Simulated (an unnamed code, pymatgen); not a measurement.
# What does Rb2Na look like in a diffractometer?

Space group C2/m (no. 12), a = 6.6858 Å, b = 6.7012 Å, c = 10.1566 Å, β = 108.98°.

```csv
site,atom,x,y,z
4i,Rb,0.6455,0,0.2920
2a,Na,0,0,0
```

The structure is made up (other elements in a known structure type) and was relaxed with DFT (PBE) in that symmetry; it need not be stable.

Q: Which lines appear with Co Kα1 X-rays, λ = 1.78896 Å between 10° and 50°, and how strong are they (the 25 strongest lines; no thermal factor)?

```csv
2θ (°),d (Å),I,hkl
10.688,9.6044,4.7,001
21.470,4.8022,40.0,002
22.432,4.5986,30.4,110
22.463,4.5924,29.6,1 1 -1
27.147,3.8113,100.0,111
27.224,3.8007,99.7,1 1 -2
30.967,3.3506,41.1,020
31.041,3.3429,40.9,2 0 -1
32.449,3.2015,20.3,003
32.848,3.1636,0.8,021
32.961,3.1531,0.4,2 0 -2
34.849,2.9871,3.4,112
34.952,2.9786,3.2,1 1 -3
37.979,2.7489,9.6,201
37.994,2.7478,19.0,022
38.132,2.7383,9.3,2 0 -3
43.744,2.4011,4.9,004
44.211,2.3770,17.1,113
44.329,2.3710,17.0,1 1 -4
44.417,2.3665,30.5,2 2 -1
45.420,2.3169,7.9,202
45.466,2.3147,15.9,023
45.618,2.3074,8.0,2 0 -4
49.782,2.1252,8.8,221
49.905,2.1203,8.6,2 2 -3
```

The strongest lines are 111 at 27.15°, 1 1 -2 at 27.22° and 020 at 30.97°. Calculated with pymatgen: kinematic powder X-ray diffraction, neutral independent atoms without anomalous dispersion, Lorentz-polarisation factor of an unpolarised beam without monochromator.

Intensity goes as |F|² × multiplicity × Lorentz-polarisation factor, with F = Σ f exp(−B s²) × Σ exp 2πi(hx + ky + lz) over the elements, s = sin θ/λ (f in electrons):

| hkl | s (Å⁻¹) | Rb: f·T × phase sum | Na: f·T × phase sum | abs F | m | LP | I |
| --- | --- | --- | --- | --- | --- | --- | --- |
| 111 | 0.131 | 32.57 × (3.70) | 9.30 × (2.00) | 139.0 | 4 | 33.5 | 100.0 |
| 021 | 0.158 | 31.32 × (-1.04) | 8.92 × (2.00) | 14.8 | 4 | 22.2 | 0.8 |
| 001 | 0.052 | 35.87 × (-1.04) | 10.54 × (2.00) | 16.3 | 2 | 227.6 | 4.7 |

For 111, |F| is 93 % of what all atoms in phase would give; for 021 it is 10 %.

Q: Which lines appear with neutrons of λ = 1.225 Å between 2° and 35°, and how strong are they (lines of intensity 2 or more; isotropic B of 0.67 Å² (Rb) and 0.9 Å² (Na))?

```tsv
2θ (°)	d (Å)	I	hkl
14.656	4.8022	21.2	002
15.308	4.5986	13.2	110
15.329	4.5924	12.9	1 1 -1
18.496	3.8113	100.0	111
18.548	3.8007	99.8	1 1 -2
21.066	3.3506	43.6	020
21.115	3.3429	43.4	2 0 -1
22.060	3.2015	23.6	003
23.665	2.9871	6.4	112
23.734	2.9786	6.2	1 1 -3
25.749	2.7489	7.0	201
25.759	2.7478	13.8	022
25.850	2.7383	6.8	2 0 -3
29.558	2.4011	7.8	004
29.865	2.3770	15.0	113
29.943	2.3710	14.9	1 1 -4
30.000	2.3665	42.9	2 2 -1
30.658	2.3169	12.1	202
30.688	2.3147	24.3	023
30.787	2.3074	12.2	2 0 -4
33.502	2.1252	8.3	221
33.581	2.1203	8.1	2 2 -3
33.814	2.1061	2.8	130
33.824	2.1055	2.7	1 3 -1
33.867	2.1029	2.8	3 1 -1
33.897	2.1011	2.6	3 1 -2
```

The strongest lines are 111 at 18.50°, 1 1 -2 at 18.55° and 020 at 21.07°. Calculated with pymatgen: kinematic powder neutron diffraction, constant wavelength, bound coherent scattering lengths of natural elements, Lorentz factor 1/(sin² θ cos θ), nuclear scattering alone.

Intensity goes as |F|² × multiplicity × Lorentz factor, with F = Σ b exp(−B s²) × Σ exp 2πi(hx + ky + lz) over the elements, s = sin θ/λ (b in fm):

| hkl | s (Å⁻¹) | Rb: b·T × phase sum | Na: b·T × phase sum | abs F | m | L | I |
| --- | --- | --- | --- | --- | --- | --- | --- |
| 111 | 0.131 | 7.01 × (3.70) | 3.57 × (2.00) | 33.0 | 4 | 39.2 | 100.0 |
| 022 | 0.182 | 6.93 × (-3.46) | 3.52 × (2.00) | 16.9 | 4 | 20.6 | 13.8 |
| 110 | 0.109 | 7.03 × (-2.44) | 3.59 × (2.00) | 10.0 | 4 | 56.9 | 13.2 |

For 111, |F| is 94 % of what all atoms in phase would give; for 110 it is 28 %.

Scattering powers: Rb Z = 37, b = 7.09 fm and Na Z = 11, b = 3.63 fm.

Run times and hardware (Rb2Na), all on 4 threads of Arm Neoverse V2, shared host:

| program | run | level | atoms | k-mesh | cutoff | wall time |
| --- | --- | --- | --- | --- | --- | --- |
| pymatgen | X-ray powder pattern | – | – | – | – | 1.1 s |
| pymatgen | neutron powder pattern | – | – | – | – | 1.1 s |
| unnamed code | cell relaxation | PBE | 3 | 7×7×3 | 420 eV | 41 s |

[Logs are printed without paths, hosts, clocks, repeated set-up lines and the standing remarks that a program may print on its own settings, such as how far it seeks lower states.]

[A formula made up here can match a known compound.]
